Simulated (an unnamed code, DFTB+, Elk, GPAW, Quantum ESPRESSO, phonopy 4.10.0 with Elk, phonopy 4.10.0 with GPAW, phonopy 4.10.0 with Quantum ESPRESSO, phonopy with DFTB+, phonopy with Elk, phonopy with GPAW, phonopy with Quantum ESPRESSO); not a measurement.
# BiB (F-43m): modes at Γ in several programs

Aim: the zone-centre modes of BiB (F-43m) from the forces on displaced atoms, in more than one program.

Program: Quantum ESPRESSO 7.5. Level of theory: DFT LDA, scalar-relativistic, plane waves, JTH PAW pseudopotentials (first level). Results are calculated unless marked as measured.

Report form: the programs' logs are mostly left out.

The structure was built from a prototype and need not be the compound's stable phase.

### 1. Set-up

It takes space group F-43m (No. 216, cubic). The conventional cell has a = 5.767 Å, b = 5.767 Å, c = 5.767 Å, α = 90.00°, β = 90.00°, γ = 90.00°. Nearest to B lie 4 Bi at 2.50 Å. Bi has 4 B at 2.50 Å nearest. Farther neighbours are not listed.

### 2. A probe with smearing

A cheap run with smearing and empty bands tells whether the crystal has a gap, which sets the smearing width and the k meshes later on.

This step: DFT LDA, scalar-relativistic, plane waves, PAW; PAW set soft_1 (unnamed code).

input.yaml reads:

```yaml
crystal:
  lattice:
    - [0.0, 2.88366, 2.88366]
    - [2.88366, 0.0, 2.88366]
    - [2.88366, 2.88366, 0.0]
  atoms:
    - { symbol: B, position: [0.0, 0.0, 0.0] }
    - { symbol: Bi, position: [0.25, 0.25, 0.25] }
kpoints:
  mp_grid: { grid: [6, 6, 6] }
hamiltonian:
  xc: lda
  pseudopotentials: { kind: paw, paw: { folder: soft_1 }, xc_functional: pbe }
scf:
  occupations: { method: gaussian, width: 0.1 }
output:
  forces: true
  stress: true
  eigenvalues: true
```

Run with:

```
$ dft run input.yaml --threads 2 --pin off --max-ram 5120MiB --backend cpu --events-out ev --progress --plain --runs-dir out
```

Elapsed: 0.27 s, on 2 threads of AMD EPYC 9B45 (Zen 5), shared host; peak memory 0.33 GiB.

Numbers from this step:

```
pressure          : -10.58 GPa
volume per atom   : 23.98 Å³
gap on the k-mesh : 0 eV
```

No gap opens on this mesh, so smearing is kept; the start stands at -11 GPa.

### 3. Relaxing the cell, Quantum ESPRESSO LDA

A level has its own equilibrium cell, which is sought here; levels that aren't relaxed below take the first one's cell. Plane waves with JTH PAW potentials: the basis doesn't move with the atoms and converges with the cutoff.

This step: DFT LDA, scalar-relativistic, plane waves, JTH PAW pseudopotentials (Quantum ESPRESSO 7.5).

relax.py reads:

```python
import os
import numpy as np
from ase.io import read, write
from ase.calculators.espresso import Espresso, EspressoProfile
from ase.constraints import FixSymmetry
from ase.optimize import BFGS
from ase.filters import FrechetCellFilter

def calculator(label):
    return Espresso(profile=EspressoProfile(command='mpirun -n 2 pw.x -nk 2', pseudo_dir=os.path.abspath('pseudo')), directory=label,
                    pseudopotentials={'B': 'B.upf', 'Bi': 'Bi.upf'}, kpts=(12, 12, 12),
                    input_data=dict(ecutwfc=54.0, ecutrho=270.0, occupations='smearing', smearing='fd', degauss=0.00735, conv_thr=1e-10,
                                    mixing_beta=0.7, electron_maxstep=200, tprnfor=True, tstress=True))

atoms = read('POSCAR')
atoms.set_constraint(FixSymmetry(atoms, symprec=1e-3))
atoms.calc = calculator('relax')
opt = BFGS(FrechetCellFilter(atoms), trajectory='relax.traj')
if not opt.run(fmax=0.002, steps=80):
    raise RuntimeError('relaxation not converged')
print('cell', atoms.cell.cellpar().round(4), 'volume per atom', round(atoms.get_volume() / len(atoms), 4))
```

POSCAR reads:

```
B  Bi
 1.0000000000000000
     0.0000000000000000    2.8836599999999999    2.8836599999999999
     2.8836599999999999    0.0000000000000000    2.8836599999999999
     2.8836599999999999    2.8836599999999999    0.0000000000000000
 B   Bi 
   1   1
Direct
  0.0000000000000000  0.0000000000000000 -0.0000000000000000
  0.2500000000000000  0.2500000000000000  0.2500000000000000
```

Run with:

```
$ python relax.py
```

The steps of the relaxation:

```
step  energy less that of the first step (eV)  volume (Å³)
   1                                   0.0000        47.96
   2                                  -0.1035        46.30
   3                                  -0.2933        37.33
   4                                  -0.3314        39.89
   5                                  -0.3319        39.44
   6                                  -0.3318        39.40
```

```csv
"conventional cell, symmetrised",before,after,change
a (Å),5.767,5.402,-6.3 %
b (Å),5.767,5.402,-6.3 %
c (Å),5.767,5.402,-6.3 %
volume (Å³/atom),23.98,19.70,-17.8 %
```

The relaxed structure:

```xyz
2
Lattice="0.0000 2.7008 2.7008 2.7008 0.0000 2.7008 2.7008 2.7008 0.0000" Properties=species:S:1:pos:R:3 pbc="T T T"
B     0.0000    0.0000    0.0000
Bi    1.3504    1.3504    1.3504
```

Numbers from this step:

- volume per atom: 19.70 Å³

The cutoff is raised for this step, since the stress converges more slowly than the forces and a low one would shrink the cell.

### 4. Forces on displaced atoms, Quantum ESPRESSO LDA (own cell)

At the zone centre all cells move alike, so single atoms of the unit cell are moved, by 0.01 Å along the few directions that symmetry leaves unlike.

forces.py reads:

```python
import os
import numpy as np
from ase.io import read, write
from ase.calculators.espresso import Espresso, EspressoProfile
from glob import glob

def calculator(label):
    return Espresso(profile=EspressoProfile(command='mpirun -n 2 pw.x -nk 2', pseudo_dir=os.path.abspath('pseudo')), directory=label,
                    pseudopotentials={'B': 'B.upf', 'Bi': 'Bi.upf'}, kpts=(12, 12, 12),
                    input_data=dict(ecutwfc=40.0, ecutrho=200.0, occupations='smearing', smearing='fd', degauss=0.00735, conv_thr=1e-10,
                                    mixing_beta=0.7, electron_maxstep=200, tprnfor=True, tstress=False))

forces = []
for name in sorted(glob('POSCAR-*')):
    atoms = read(name, format='vasp')
    atoms.calc = calculator(name.replace('POSCAR', 'disp'))
    forces.append(atoms.get_forces())
    print(name, 'energy', round(atoms.get_potential_energy(), 6), 'eV  largest force', round(float(abs(forces[-1]).max()), 5), 'eV/A', flush=True)
np.save('forces.npy', np.array(forces))
```

POSCAR reads:

```
B  Bi
 1.0000000000000000
     0.0000000000000000    2.7008420000000002    2.7008420000000002
     2.7008420000000002    0.0000000000000000    2.7008420000000002
     2.7008420000000002    2.7008420000000002    0.0000000000000000
 B   Bi 
   1   1
Direct
  0.0000000000000000  0.0000000000000000 -0.0000000000000000
  0.2500000000000000  0.2500000000000000  0.2500000000000000
```

displace.py reads:

```python
import phonopy
from phonopy.interface.calculator import read_crystal_structure, write_supercells_with_displacements

cell, info = read_crystal_structure('POSCAR', interface_mode='vasp')
ph = phonopy.Phonopy(cell, supercell_matrix=[1, 1, 1], primitive_matrix='P')
ph.generate_displacements(distance=0.01)
write_supercells_with_displacements('vasp', ph.supercell, ph.supercells_with_displacements)
ph.save('phonopy_disp.yaml')
print(len(ph.supercells_with_displacements), 'displaced supercells of', len(ph.supercell), 'atoms')
```

Run with:

```
$ python displace.py
$ python forces.py
```

The largest force component is 0.078 eV/Å. The forces are taken at 40 Ry, well under the cutoff of the relaxation, so they carry a larger basis error.

### 5. Force constants by phonopy, Quantum ESPRESSO LDA (own cell)

Forces over shifts give the constants, symmetry fills in the rest, and the drift of the forces is removed so that the acoustic modes vanish at Γ.

phonons.py reads:

```python
import numpy as np
import phonopy

ph = phonopy.load('phonopy_disp.yaml', produce_fc=False, is_nac=False)
f = np.load('forces.npy')
ph.forces = f - f.mean(axis=1, keepdims=True)
ph.produce_force_constants()
ph.symmetrize_force_constants()
ph.run_qpoints([[0, 0, 0]])
print('THz', np.round(ph.qpoints.frequencies[0], 3))
ph.set_irreps([0, 0, 0], degeneracy_tolerance=0.05)
ph.show_irreps()
```

Run with:

```
$ python phonons.py
```

Numbers from this step:

```
highest optical zone-centre mode (no LO-TO term) : 538.7 cm⁻¹
lowest optical zone-centre mode                  : 538.7 cm⁻¹
```

No LO-TO term; unit eigenvectors of the mass-weighted matrix. The modes at Γ (shares of kinetic energy by element, %):

| mode | frequency (cm⁻¹) | symmetry | B % | Bi % |
| --- | --- | --- | --- | --- |
| 1 | 0.0 | T2 | 5 | 95 |
| 2 | 0.0 | T2 | 5 | 95 |
| 3 | 0.0 | T2 | 5 | 95 |
| 4 | 538.7 | T2 | 95 | 5 |
| 5 | 538.7 | T2 | 95 | 5 |
| 6 | 538.7 | T2 | 95 | 5 |

Displacements in mode 6 (538.7 cm⁻¹), the largest set to 1:
```
B1   0.00  1.00  0.00
Bi2  0.00 -0.05  0.00
```

The lowest optical mode at Γ lies at 539 cm⁻¹.

### 6. The level's own cell, GPAW LDA

A level has its own equilibrium cell, which is sought here; levels that aren't relaxed below take the first one's cell. Plane waves don't move with the atoms and converge with the cutoff; the PAW setups add fixed atomic parts.

This step: DFT LDA, scalar-relativistic, plane waves, GPAW PAW setups (GPAW 26.7.0).

relax.py reads:

```python
import os
import numpy as np
from ase.io import read, write
from gpaw import GPAW, PW, FermiDirac
from ase.constraints import FixSymmetry
from ase.optimize import BFGS
from ase.filters import FrechetCellFilter

def calculator(label):
    return GPAW(mode=PW(850), xc='LDA', kpts={'size': (14, 14, 14), 'gamma': True}, occupations=FermiDirac(0.1),
                convergence={'forces': 1e-4, 'density': 1e-7}, maxiter=200, txt=label + '.txt')

atoms = read('POSCAR')
atoms.set_constraint(FixSymmetry(atoms, symprec=1e-3))
atoms.calc = calculator('relax')
opt = BFGS(FrechetCellFilter(atoms), trajectory='relax.traj')
if not opt.run(fmax=0.002, steps=80):
    raise RuntimeError('relaxation not converged')
print('cell', atoms.cell.cellpar().round(4), 'volume per atom', round(atoms.get_volume() / len(atoms), 4))
```

POSCAR is that of step 4.

Run with:

```
$ mpirun -n 2 gpaw python relax.py
```

Little changed from the start: no atom moved by 0.005 Å and no cell edge by 0.1 %.

Worked out from the results:

| Item | Value |
| --- | --- |
| volume per atom | 19.65 Å³ |

Its volume is 0.3 % below that of the first level. The cutoff is raised for this step, since the stress converges more slowly than the forces and a low one would shrink the cell.

### 7. Forces on displaced atoms, GPAW LDA (own cell)

forces.py reads:

```python
import os
import numpy as np
from ase.io import read, write
from gpaw import GPAW, PW, FermiDirac
from glob import glob
from ase.parallel import parprint, world

def calculator(label):
    return GPAW(mode=PW(650), xc='LDA', kpts={'size': (14, 14, 14), 'gamma': True}, occupations=FermiDirac(0.1),
                convergence={'forces': 1e-4, 'density': 1e-7}, maxiter=200, txt=label + '.txt')

forces = []
for name in sorted(glob('POSCAR-*')):
    atoms = read(name, format='vasp')
    atoms.calc = calculator(name.replace('POSCAR', 'disp'))
    forces.append(atoms.get_forces())
    parprint(name, 'energy', round(atoms.get_potential_energy(), 6), 'eV  largest force', round(float(abs(forces[-1]).max()), 5), 'eV/A', flush=True)
if world.rank == 0:
    np.save('forces.npy', np.array(forces))
```

POSCAR reads:

```
B  Bi
 1.0000000000000000
     0.0000000000000000    2.6984394000000020    2.6984393999999998
     2.6984393999999994    0.0000000000000000    2.6984393999999989
     2.6984393999999994    2.6984394000000016    0.0000000000000000
 B   Bi 
   1   1
Direct
  0.0000000000000000  0.0000000000000000 -0.0000000000000000
  0.2500000000000000  0.2500000000000001  0.2499999999999999
```

displace.py is that of step 4.

Run with:

```
$ python displace.py
$ mpirun -n 2 gpaw python forces.py
```

Worked out from the results:

* net force left over, by displaced cell: 0, 0 eV/Å

The largest force component is 0.077 eV/Å. The forces are taken at 650 eV, well under the cutoff of the relaxation, so they carry a larger basis error.

### 8. From forces to phonons, GPAW LDA (own cell)

phonons.py is that of step 5.

Run with:

```
$ python phonons.py
```

Worked out from the results:

| Item | Value |
| --- | --- |
| highest optical zone-centre mode (no LO-TO term) | 537.9 cm⁻¹ |
| lowest optical zone-centre mode | 537.9 cm⁻¹ |

No LO-TO term; unit eigenvectors of the mass-weighted matrix. The modes at Γ (shares of kinetic energy by element, %):

| mode | frequency (cm⁻¹) | symmetry | B % | Bi % |
| --- | --- | --- | --- | --- |
| 1 | 0.0 | T2 | 5 | 95 |
| 2 | 0.0 | T2 | 5 | 95 |
| 3 | 0.0 | T2 | 5 | 95 |
| 4 | 537.9 | T2 | 95 | 5 |
| 5 | 537.9 | T2 | 95 | 5 |
| 6 | 537.9 | T2 | 95 | 5 |

The highest optical mode goes from 538.7 cm⁻¹ in the first level to 537.9 cm⁻¹, in a cell 0.3 % smaller.

### 9. Side by side: Quantum ESPRESSO LDA JTH PAW 40 (own cell) and GPAW LDA 650 (own cell)

Modes are matched by rank at each shared wavevector, so modes of unlike symmetry can be paired where their order differs.

Worked out from the results:

| Item | Value |
| --- | --- |
| root-mean-square difference | 0.75 cm⁻¹ |
| largest difference | 0.75 cm⁻¹ |

Mode numbers are those of the first run; the acoustic modes at Γ are left out. Frequencies side by side, by row:

```
q (reciprocal lattice)  mode  Quantum ESPRESSO LDA JTH PAW 40 (own cell) (cm⁻¹)  GPAW LDA 650 (own cell) (cm⁻¹)
                 0 0 0     4                                              538.7                           537.9
                 0 0 0     5                                              538.7                           537.9
                 0 0 0     6                                              538.7                           537.9
```

The largest difference on the solved modes is 0.75 cm⁻¹, 0.14 % of the first level's highest frequency.

### 10. Forces on displaced atoms, Elk LDA

An all-electron basis needs no pseudopotential; its forces carry a basis error. Each shift is made both ways, which removes forces left at rest.

This step: DFT LDA, all-electron LAPW, scalar-relativistic valence (Elk 11.2.3 (patched)).

forces.py reads:

```python
import os
import numpy as np
from ase.io import read, write
from ase.calculators.elk import ELK, ElkProfile
from glob import glob

def calculator(label):
    return ELK(profile=ElkProfile(command='elk', sppath=os.path.abspath('species') + '/'), directory=label, tasks=[0], xctype=3, ngridk=np.array((14, 14, 14)),
               rgkmax=7.5, gmaxvr=14.0, lmaxo=8, lmaxapw=10, stype=3, swidth=0.00367, epspot=1e-8, epsengy=1e-6, maxscl=200, mixtype=3, nempty=6)

forces = []
for name in sorted(glob('POSCAR-*')):
    atoms = read(name, format='vasp')
    atoms.calc = calculator(name.replace('POSCAR', 'disp'))
    forces.append(atoms.get_forces())
    print(name, 'energy', round(atoms.get_potential_energy(), 6), 'eV  largest force', round(float(abs(forces[-1]).max()), 5), 'eV/A', flush=True)
np.save('forces.npy', np.array(forces))
```

POSCAR reads:

```
B  Bi
 1.0000000000000000
     0.0000000000000000    2.7008420000000002    2.7008420000000002
     2.7008420000000002    0.0000000000000000    2.7008420000000002
     2.7008420000000002    2.7008420000000002    0.0000000000000000
 B   Bi 
   1   1
Direct
  0.0000000000000000  0.0000000000000000 -0.0000000000000000
  0.2500000000000000  0.2500000000000000  0.2500000000000000
```

Changes to displace.py since step 7:

```diff
@@ -5,3 +5,3 @@
 ph = phonopy.Phonopy(cell, supercell_matrix=[1, 1, 1], primitive_matrix='P')
-ph.generate_displacements(distance=0.01)
+ph.generate_displacements(distance=0.03, is_plusminus=True)
 write_supercells_with_displacements('vasp', ph.supercell, ph.supercells_with_displacements)
```

Run with:

```
$ python displace.py
$ OMP_NUM_THREADS=2 python forces.py
```

Worked out from the results:

| Quantity | Value |
| --- | --- |
| net force left over, by displaced cell | 0, 0, 0, 0 eV/Å |

The largest force component is 0.24 eV/Å.

### 11. Force constants by phonopy, Elk LDA

phonons.py is that of step 8.

Run with:

```
$ python phonons.py
```

Numbers from this step:

| Item | Value |
| --- | --- |
| highest optical zone-centre mode (no LO-TO term) | 547.2 cm⁻¹ |
| lowest optical zone-centre mode | 547.2 cm⁻¹ |

No LO-TO term; unit eigenvectors of the mass-weighted matrix. Modes at Γ, with each element's share of the kinetic energy:

```csv
mode,frequency (cm⁻¹),symmetry,B %,Bi %
1,0.0,T2,5,95
2,0.0,T2,5,95
3,0.0,T2,5,95
4,547.2,T2,95,5
5,547.2,T2,95,5
6,547.2,T2,95,5
```

The highest optical mode goes from 539 cm⁻¹ in the first level to 547 cm⁻¹ in the same cell.

### 12. Side by side: Quantum ESPRESSO LDA JTH PAW 40 (own cell) and Elk LDA

Numbers from this step:

- root-mean-square difference: 8.51 cm⁻¹
- largest difference: 8.51 cm⁻¹

Optical modes, paired by symmetry label. Frequencies side by side, by row:

```
q (reciprocal lattice)  mode  Quantum ESPRESSO LDA JTH PAW 40 (own cell) (cm⁻¹)  Elk LDA (cm⁻¹)
                 0 0 0     4                                              538.7           547.2
                 0 0 0     5                                              538.7           547.2
                 0 0 0     6                                              538.7           547.2
```

The largest difference on the solved modes is 8.5 cm⁻¹, 1.6 % of the first level's highest frequency, on a mode that goes from 539 to 547 cm⁻¹.

(Continued in part 2 of 2.)

[Host names and launcher messages were left out of these logs when they were recorded.]

[Logs are printed without paths, hosts, clocks, repeated set-up lines and the standing remarks that a program may print on its own settings, such as how far it seeks lower states.]

[Hosts, paths, dates, database ids (printed as entryN), source tags and the programs' standing remarks are cut or masked in the printed files.]
